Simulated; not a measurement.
# λ, α²F and ρ(T) of Rb (Im-3m), part 2 of 3

Question: is the lattice of Rb (Im-3m) stable, and if so, what are its coupling constant and resistivity?

DFT PBE, scalar-relativistic, plane waves, PAW.

So far. Step 4 (Lattice stability: q 1×1×1, k 4×4×4): With one atom in the cell, the zone centre holds the three translations alone and tests nothing. Step 5 (Coupling and resistivity: q 1×1×1, k 4×4×4, scattering …): On so coarse a q mesh the interpolation leaves a mode at zero frequency, and the run stops; a finer q mesh removes it. The relaxed cell has a = 5.672 Å (conventional setting).

### 6. Electron–phonon run: q 2×2×2, k 6×6×6, scattering 8×8×8

The next rung changes the q mesh, which sets the reach of the force constants and couplings; the k mesh of the density and its response.

input.yaml reads:

```yaml
crystal:
  lattice:
    - [-2.8361827509, 2.8361827509, 2.8361827509]
    - [2.8361827509, -2.8361827509, 2.8361827509]
    - [2.8361827509, 2.8361827509, -2.8361827509]
  atoms:
    - { symbol: Rb, position: [0.0, 0.0, 0.0] }
kpoints:
  mp_grid: { grid: [6, 6, 6] }
hamiltonian:
  xc: pbe
scf:
  occupations: { method: methfessel_paxton, width: 0.2 }
output:
  eigenvalues: true
phonons:
  method: dfpt
  qmesh: [2, 2, 2]
  temperatures: { t_max: 1000, t_step: 50 }
  qpath:
    path:
      - [[0.0, 0.0, 0.0], [0.5, -0.5, 0.5], [0.0, 0.0, 0.5], [0.0, 0.0, 0.0], [0.25, 0.25, 0.25], [0.5, -0.5, 0.5]]
      - [[0.25, 0.25, 0.25], [0.0, 0.0, 0.5]]
    npoints: 10
  electrical_resistivity:
    mesh: [8, 8, 8]
    temperatures: [20.0, 50.0, 80.0, 100.0, 150.0, 200.0, 273.0, 300.0, 400.0, 500.0, 600.0, 800.0]
  superconductivity: { mesh: [8, 8, 8] }
```

Launch:

```sh
$ dft run input.yaml --threads 4 --pin off --max-ram 10240MiB --backend cpu --events-out ev --progress --plain --runs-dir out
```

Numbers of over 12 decimals in the logs are rounded to 6 here.

Output:

```text
[...]
Crystal: 1 atoms, lattice volume = 91.256 Å³
Basis set: ecut = 420 eV, 1745 PW (Γ), exchange–correlation on 72×72×72 points (8 copies of the dense FFT grid, shifted against one another)
Bands: 9, of which v1, the nominal top of the filled ones, is band 5 counted from 1 (4 counted from 0)
Symmetry: 48 space group operations
k-points: 16 of 216
[...]
SCF iter   1: F=—  HF=-3267.336639 eV  |F-HF|=—  |Δ(HF+E_count)|=         —  Δρ=1.28e-4  dr2=6.46e-6  ethr=1.77e-3  ⟨swp⟩=7.1  Hψ=1159  notcnv=0
[...]
SCF iter   8: F=-3267.337193 eV  HF=-3267.337193 eV  |F-HF|=4.55e-13  |Δ(HF+E_count)|=  1.36e-12  S|Δr|=    0.00e0  Δρ=4.28e-8  dr2=1.69e-12  ethr=1.00e-12  ⟨swp⟩=6.3  Hψ=602  notcnv=0
SCF 1 converged in 8 iterations: F = -3267.337193 eV  dr2 = 1.69e-12
[...]
NSCF: frozen V_eff on 16 k-points
[...]
DFPT response loops at q = (0, 0, 0) (fractional): preconditioner auto → Kerker (q_TF=auto, 1.854 Å⁻¹) (partly filled bands, converged f_vac=0.000); β = 1.00, the filter's whole step (`scf.mixing.beta` (0.50) is not read by the response loops under this deck's `scf.mixing.preconditioner`; to damp them name `kerker` or `kerker_dos`, under which they read `scf.mixing.beta`, and type it under 1.00, their step now; both keys bind the ground state too); Broyden in place of MSR1
[...]
SCF iter   1: F=—  HF=-3267.336639 eV  |F-HF|=—  |Δ(HF+E_count)|=         —  Δρ=1.28e-4  dr2=6.46e-6  ethr=1.77e-3  ⟨swp⟩=7.1  Hψ=1159  notcnv=0
[...]
SCF iter   8: F=-3267.337193 eV  HF=-3267.337193 eV  |F-HF|=4.55e-13  |Δ(HF+E_count)|=  1.36e-12  S|Δr|=    0.00e0  Δρ=4.35e-8  dr2=1.70e-12  ethr=1.00e-12  ⟨swp⟩=2.0  Hψ=280  notcnv=0
SCF 2 converged in 8 iterations: F = -3267.337193 eV  dr2 = 1.70e-12
[...]
SCF converged after 8 iterations
[...]
Free energy (F): -3267.337193 eV
[...]
Internal energy: -3267.327431 eV  (E = F + TS)
E sigma→0 (E₀):  -3267.334752 eV
Entropy (-TS):   -0.009762 eV (-9.762 meV/atom)
Fermi energy:    1.942585 eV
[...]
--- Band table (eV; the first three rows and the last of 16) ---
[...]
--- Phonons (Γ-DFPT): 1 representative perturbation + reference (Σ response iterations 4) ---
  ASR residual: 1.151e-4 → 0.000e0 eV/Å²; symmetrization residual: 3.042e-16 eV/Å²
  ASR residual per site (eV/Å²): 1.15e-4
  Γ frequencies (cm⁻¹): 0.00 0.00 0.00
--- Phonons (arbitrary-q DFPT): 3 irreducible q on the 2×2×2 mesh ---
[...]
q = [0.0000, 0.0000, -0.5000] (star 6, 2 solved perturbations in 114 linear systems a pass and spin channel, the states on 68 of 216 k-point pairs; hermiticity 9.59e-13, symmetrization 9.19e-13): 6.80 29.33 46.69
  q = [-0.5000, -0.5000, -0.5000] (star 1, 1 solved perturbation on 30 of 216 k-point pairs; hermiticity 8.92e-13, symmetrization 1.52e-12): 43.66 43.66 43.66
[...]
interpolated dispersion: 62 rows × 3 modes
[...]
zero-point energy: 0.005529 eV/cell   skipped modes (ω ≤ 0): 3   left out of the sums: 2.44e-4 of the cell's modes: C_V's classical limit lies that fraction below 3 k_B per atom; for a crystal, a wire or a layer, F and S can be off by more, and a phonons.interpolated_qmesh denser along its periods is the remedy for the sampling
--- Electrical resistivity: potentials and phonons of a 2×2×2 supercell ---
  scattering by harmonic phonons alone, with no dipole-dipole term; scattering by other electrons, impurities, surfaces and spin disorder is left out, and so is spin–orbit coupling
  the resistivity is that of a variational response, whose dependence on the energy is improved iteratively
  at the Fermi level of each mesh (of a tensor a third of its trace):
           mesh   spin    states/(eV spin)  plasma energy (eV)         λ      λ_tr    ħω_log (meV)
          8×8×8                     0.4641              3.7064    0.2128    0.2170           2.624
          4×4×4                     0.5067              3.7361    0.2772    0.3188           2.061
  resistivity on the deck's mesh, µΩ·cm:
     T (K)       trace/3  mesh converged            xx            yy            zz    lowest order   relaxation time
     20.00     8.7610e-1              no     8.7610e-1     8.7610e-1     8.7610e-1       9.9974e-1         8.3419e-1
     50.00      2.8510e0              no      2.8510e0      2.8510e0      2.8510e0        3.0400e0          2.8510e0
     80.00      4.7100e0              no      4.7100e0      4.7100e0      4.7100e0        4.9963e0          4.7397e0
    100.00      5.9309e0              no      5.9309e0      5.9309e0      5.9309e0        6.2851e0          5.9770e0
    150.00      8.9613e0              no      8.9613e0      8.9613e0      8.9613e0        9.4876e0          9.0444e0
    200.00      1.1981e1              no      1.1981e1      1.1981e1      1.1981e1        1.2680e1          1.2099e1
    273.00      1.6386e1              no      1.6386e1      1.6386e1      1.6386e1        1.7341e1          1.6557e1
    300.00      1.8017e1              no      1.8017e1      1.8017e1      1.8017e1        1.9066e1          1.8207e1
    400.00      2.4065e1              no      2.4065e1      2.4065e1      2.4065e1        2.5476e1          2.4335e1
    500.00      3.0131e1              no      3.0131e1      3.0131e1      3.0131e1        3.1922e1          3.0495e1
    600.00      3.6222e1              no      3.6222e1      3.6222e1      3.6222e1        3.8419e1          3.6699e1
    800.00      4.8485e1              no      4.8485e1      4.8485e1      4.8485e1        5.1568e1          4.9258e1
  mean free path at 20 K (of a tensor a third of its trace): 345 nm by what each carries, 295 by the Fermi surface alone
  Hall coefficient in a weak field at 20 K (a third of the trace): -5.342e-10 m³/C (as a tensor it moves by 23.4 % between the two finest meshes); by each state's relaxation time: -5.706e-10 m³/C; by a constant relaxation time: -5.375e-10 m³/C
[...]
the resistivity times a path that all electrons share, by the Fermi surface of the deck's mesh alone (a third of the trace): 2.584e-15 Ω·m²
  not converged in the mesh (λ; λ_tr; the resistivity at 20 K by 57.30 %; the resistivity at 50 K by 49.41 %; the resistivity at 80 K by 48.35 %; the resistivity at 100 K by 47.84 %; the resistivity at 150 K by 46.19 %; the resistivity at 200 K by 45.55 %; the resistivity at 273 K by 45.30 %; the resistivity at 300 K by 44.29 %; the resistivity at 400 K by 45.37 %; the resistivity at 500 K by 45.61 %; the resistivity [...]
  vibrations of 8 cells: unjudged by the run; compare a larger repeat
  the changes of the potential over all sites missed a rigid shift's by 0.00 % (the site terms' by 0.26 %)
  between the force constants' wavevectors the phonons are obtained by Fourier interpolation alone: along a vector of fewer than three repeats the shortest translation of the supercell is 9.825 Å, and under 12.281 Å the phonon self-energy is left out by default: enlarge phonons.supercell (under dfpt, phonons.qmesh)
--- Superconductivity: potentials and phonons of a 2×2×2 supercell ---
           mesh         λ    ħω_log (meV)  μ* declared at (meV)
          8×8×8    0.2128           2.624                3.625
          4×4×4    0.2772           2.061                3.377
  λ by the species' shares of the modes' patterns: Rb 0.2128
  with the Fermi level up to 5.8 meV (the hardest mode) off, states and modes as they are: density of states 0.4631 to 0.4651 /eV of one spin and cell, λ 0.2127 to 0.2129
  transition temperature on the deck's mesh (K), isotropic and anisotropic, restricted to the Fermi surface (FSR) and over the full bandwidth (FBW), and the last with the density of states resolved in a narrower window:
        μ*   McMillan   Allen–Dynes      iso. FSR      iso. FBW    aniso. FSR    aniso. FBW  narrow window
      0.08      0.001         0.001    none_found    none_found    none_found    none_found     none_found
      0.10      0.000         0.000    none_found    none_found    none_found    none_found     none_found
      0.12      0.000         0.000    none_found    none_found    none_found    none_found     none_found
      0.13      0.000         0.000    none_found    none_found    none_found    none_found     none_found
      0.14      0.000         0.000    none_found    none_found    none_found    none_found     none_found
      0.16      0.000         0.000    none_found    none_found    none_found    none_found     none_found
      0.20          -             -    none_found    none_found    none_found    none_found     none_found
  none_found: no transition down to 0.1 K
  isotope coefficients −∂ln Tc/∂ln M under μ* = 0.13, the force constants as they are, of the isotropic transitions restricted to the Fermi surface and over the full bandwidth: Rb - and -
  not converged in the mesh (λ): between neighbouring meshes, the two finest first, λ moves by 30.25 % and the anisotropic transition temperature over the full bandwidth at μ* = 0.13 by nothing (neither mesh has one); converged means that the two finest part by at most 2.00 % and 5.00 %
  vibrations of 8 cells: unjudged by the run; compare a larger repeat
[...]
```

Elapsed: 8.7 s, on 4 threads of Intel Xeon Platinum 8559C (Emerald Rapids), shared host; peak memory 0.69 GiB.

Numbers from this step:

```yaml
zero_point_energy: 0.005529 eV/cell
share_of_imaginary_modes_in_the_plain_interpolation_between_solved_wavevectors: 0
highest_frequency_solved_or_plainly_interpolated: 46.7 cm⁻¹
debye_temperature_second_moment: 59 K
resistivity_at_300_k: 18.02 μΩ cm
coupling_constant_lambda: 0.2128
density_of_states_at_the_fermi_level: 0.4641 states/eV a spin and cell
log_mean_phonon_energy_omega_log: 2.624 meV
transport_coupling_constant_lambda_tr: 0.217, 0.217, 0.217 (xx, yy, zz)
drude_plasma_energy: 3.706, 3.706, 3.706 eV (xx, yy, zz)
resistivity_times_mean_free_path: 25.84, 25.84, 25.84 × 10⁻¹⁶ Ω m² (xx, yy, zz)
second_moment_phonon_energy_omega: 3.625 meV
coupling_lambda_by_branch: 0.0893, 0.0303, 0.0933 (branches by rank of frequency)
```

Some points of the scattering mesh along the symmetry lines, up to three branches each (those of largest λ), at most 39 rows; the frequencies are those of the scattering step, which can differ from the solved and plainly interpolated ones; single rows converge slowly. Mode couplings:

```csv
q1,q2,q3,branch,ħω (meV),λ_q,half width (meV)
0.125,-0.125,0.125,1,1.98,0.04,2.30e-4
0.125,-0.125,0.125,2,1.98,0.04,2.30e-4
0.125,-0.125,0.125,3,2.42,0.324,0.00278
0.25,-0.25,0.25,1,3.73,0.0258,5.25e-4
0.25,-0.25,0.25,2,3.73,0.0258,5.25e-4
0.25,-0.25,0.25,3,4.22,0.123,0.00319
0.375,-0.375,0.375,1,4.97,0.0199,7.14e-4
0.375,-0.375,0.375,2,4.97,0.0199,7.14e-4
0.375,-0.375,0.375,3,5.16,0.0498,0.00193
0.5,-0.5,0.5,1,5.41,0.023,9.83e-4
0.5,-0.5,0.5,2,5.41,0.023,9.83e-4
0.5,-0.5,0.5,3,5.41,0.023,9.83e-4
0.375,-0.375,0.5,1,5.01,0.0261,9.55e-4
0.375,-0.375,0.5,2,5.19,0.0206,8.11e-4
0.375,-0.375,0.5,3,5.47,0.0275,0.0012
0.25,-0.25,0.5,1,3.87,0.0325,7.12e-4
0.25,-0.25,0.5,2,4.61,0.0204,6.32e-4
0.25,-0.25,0.5,3,5.6,0.0475,0.00218
0.125,-0.125,0.5,1,2.21,0.0522,3.73e-4
0.125,-0.125,0.5,2,3.95,0.0219,4.98e-4
0.125,-0.125,0.5,3,5.74,0.0703,0.00337
0,0,0.5,1,0.84,0.387,4.02e-4
0,0,0.5,2,3.64,0.0271,5.22e-4
0,0,0.5,3,5.79,0.0765,0.00374
0,0,0.375,1,0.78,0.378,3.34e-4
0,0,0.375,2,3.36,0.0273,4.50e-4
0,0,0.375,3,5.35,0.0941,0.00392
0,0,0.25,1,0.6,0.371,1.93e-4
0,0,0.25,2,2.57,0.03,2.89e-4
0,0,0.25,3,4.09,0.164,0.00402
0,0,0.125,1,0.32,0.244,3.70e-5
0,0,0.125,2,1.39,0.0224,6.33e-5
0,0,0.125,3,2.22,0.336,0.0024
0.125,0.125,0.125,1,2.13,0.0627,4.16e-4
0.125,0.125,0.125,2,2.13,0.0627,4.16e-4
0.125,0.125,0.125,3,4.68,0.12,0.00382
0.25,0.25,0.25,1,4.05,0.0546,0.0013
0.25,0.25,0.25,2,4.05,0.0546,0.0013
0.25,0.25,0.25,3,4.05,0.0546,0.0013
```

By its own test the run is not converged in the mesh. λ = 0.213 and 18.0 μΩ cm at 300 K. The run's own test puts 44 % between its two finest meshes on the component of the resistivity at 300 K that moves most, so it is not converged. By the run's own test λ moves by 30 % between its two finest scattering meshes.

### 7. Resistivity: q 2×2×2, k 8×8×8, scattering 12×12×12

The next rung changes the k mesh of the density and its response; the scattering mesh, which samples the Fermi surface.

Changes to input.yaml since step 6:

```diff
@@ -8,3 +8,3 @@
 kpoints:
-  mp_grid: { grid: [6, 6, 6] }
+  mp_grid: { grid: [8, 8, 8] }
 hamiltonian:
@@ -25,4 +25,4 @@
   electrical_resistivity:
-    mesh: [8, 8, 8]
+    mesh: [12, 12, 12]
     temperatures: [20.0, 50.0, 80.0, 100.0, 150.0, 200.0, 273.0, 300.0, 400.0, 500.0, 600.0, 800.0]
-  superconductivity: { mesh: [8, 8, 8] }
+  superconductivity: { mesh: [12, 12, 12] }
```

Output:

```text
[...]
Crystal: 1 atoms, lattice volume = 91.256 Å³
Basis set: ecut = 420 eV, 1745 PW (Γ), exchange–correlation on 72×72×72 points (8 copies of the dense FFT grid, shifted against one another)
Bands: 9, of which v1, the nominal top of the filled ones, is band 5 counted from 1 (4 counted from 0)
Symmetry: 48 space group operations
k-points: 29 of 512
[...]
0.14      0.000         0.000    none_found    none_found    none_found    none_found     none_found
      0.16      0.000         0.000    none_found    none_found    none_found    none_found     none_found
      0.20          -             -    none_found    none_found    none_found    none_found     none_found
  none_found: no transition down to 0.1 K
[...]
vibrations of 8 cells: unjudged by the run; compare a larger repeat
[...]
[key lines of the parts left out:]
SCF converged after 9 iterations
Free energy (F): -3267.344862 eV
Fermi energy:    1.948333 eV
```

It took 14 s on 4 threads; peak memory 0.75 GiB.

This step gave:

```yaml
zero_point_energy: 0.005607 eV/cell
highest_frequency_solved_or_plainly_interpolated: 47.24 cm⁻¹
debye_temperature_second_moment: 60 K
resistivity_at_300_k: 16.42 μΩ cm
coupling_constant_lambda: 0.2033
density_of_states_at_the_fermi_level: 0.4648 states/eV a spin and cell
log_mean_phonon_energy_omega_log: 2.889 meV
transport_coupling_constant_lambda_tr: 0.197, 0.197, 0.197 (xx, yy, zz)
drude_plasma_energy: 3.717, 3.717, 3.717 eV (xx, yy, zz)
resistivity_times_mean_free_path: 25.64, 25.64, 25.64 × 10⁻¹⁶ Ω m² (xx, yy, zz)
second_moment_phonon_energy_omega: 3.751 meV
coupling_lambda_by_branch: 0.0778, 0.0301, 0.0955 (branches by rank of frequency)
```

Table of Eliashberg function α²F by phonon energy; read off at these points:

| phonon energy (meV) | α²F | α²F tr |
| --- | --- | --- |
| 0.20 | 2.7e-4 | 0 |
| 0.40 | 5.5e-4 | 1.2e-4 |
| 0.60 | 0.00190 | 0.00114 |
| 0.80 | 0.00508 | 0.00507 |
| 1.00 | 0.0142 | 0.0192 |
| 1.20 | 0.0283 | 0.0422 |
| 1.40 | 0.0367 | 0.0542 |
| 1.60 | 0.0395 | 0.0524 |
| 1.80 | 0.0401 | 0.0526 |
| 2.00 | 0.0434 | 0.0558 |
| 2.20 | 0.0469 | 0.0594 |
| 2.40 | 0.0476 | 0.0593 |
| 2.60 | 0.0376 | 0.0397 |
| 2.80 | 0.0372 | 0.0353 |
| 3.00 | 0.0408 | 0.0361 |
| 3.20 | 0.0424 | 0.0381 |
| 3.40 | 0.0456 | 0.0417 |
| 3.60 | 0.0539 | 0.0520 |
| 3.80 | 0.0659 | 0.0616 |
| 4.00 | 0.0678 | 0.0557 |
| 4.20 | 0.0696 | 0.0519 |
| 4.40 | 0.0671 | 0.0471 |
| 4.60 | 0.0732 | 0.0470 |
| 4.80 | 0.0884 | 0.0555 |
| 5.00 | 0.112 | 0.0715 |
| 5.20 | 0.182 | 0.115 |
| 5.40 | 0.251 | 0.179 |
| 5.47 | 0.263 | 0.203 |
| 5.60 | 0.154 | 0.110 |
| 5.80 | 0.0367 | 0.0248 |

By its own test the run is not converged in the mesh. λ = 0.203 and 16.4 μΩ cm at 300 K, against 0.213 and 18.0 in the run with q 2×2×2, k 6×6×6, scattering 8×8×8 (-4.5 % and -8.9 %). The run's own test puts 12 % between its two finest meshes on the component of the resistivity at 300 K that moves most, more than that change.

### 8. Coupling and resistivity: q 3×3×3, k 9×9×9, scattering 12×12×12

The next rung changes the q mesh, which sets the reach of the force constants and couplings; the k mesh of the density and its response.

Changes to input.yaml since step 7:

```diff
@@ -8,3 +8,3 @@
 kpoints:
-  mp_grid: { grid: [8, 8, 8] }
+  mp_grid: { grid: [9, 9, 9] }
 hamiltonian:
@@ -17,3 +17,3 @@
   method: dfpt
-  qmesh: [2, 2, 2]
+  qmesh: [3, 3, 3]
   temperatures: { t_max: 1000, t_step: 50 }
```

Output:

```text
[...]
Crystal: 1 atoms, lattice volume = 91.256 Å³
Basis set: ecut = 420 eV, 1745 PW (Γ), exchange–correlation on 72×72×72 points (8 copies of the dense FFT grid, shifted against one another)
Bands: 9, of which v1, the nominal top of the filled ones, is band 5 counted from 1 (4 counted from 0)
Symmetry: 48 space group operations
k-points: 35 of 729
[...]
0.14      0.000         0.000    none_found    none_found    none_found    none_found     none_found
      0.16      0.000         0.000    none_found    none_found    none_found    none_found     none_found
      0.20          -             -    none_found    none_found    none_found    none_found     none_found
  none_found: no transition down to 0.1 K
[...]
vibrations of 27 cells: unjudged by the run; compare a larger repeat
[...]
[key lines of the parts left out:]
SCF converged after 9 iterations
Free energy (F): -3267.352184 eV
Fermi energy:    1.942045 eV
```

The job ended after 56 s (4 threads; peak memory 3.2 GiB).

Numbers from this step:

* zero point energy: 0.005690 eV/cell
* highest frequency, solved or plainly interpolated: 48.1 cm⁻¹
* Debye temperature (second moment): 61 K
* resistivity at 300 K: 16.3 μΩ cm
* coupling constant λ: 0.1913
* log mean phonon energy ħω_log: 3.022 meV
* transport coupling constant λ_tr: 0.1952, 0.1952, 0.1952 (xx, yy, zz)
* second-moment phonon energy ħω₂: 3.851 meV
* coupling λ by branch: 0.0744, 0.0322, 0.0847 (branches by rank of frequency)

(Part 2 of 3 ends here.)

[Logs are printed without paths, hosts, clocks, repeated set-up lines and the standing remarks that a program may print on its own settings, such as how far it seeks lower states.]

[Hosts, paths, dates, database ids (printed as entryN), source tags and the programs' standing remarks are cut or masked in the printed files.]
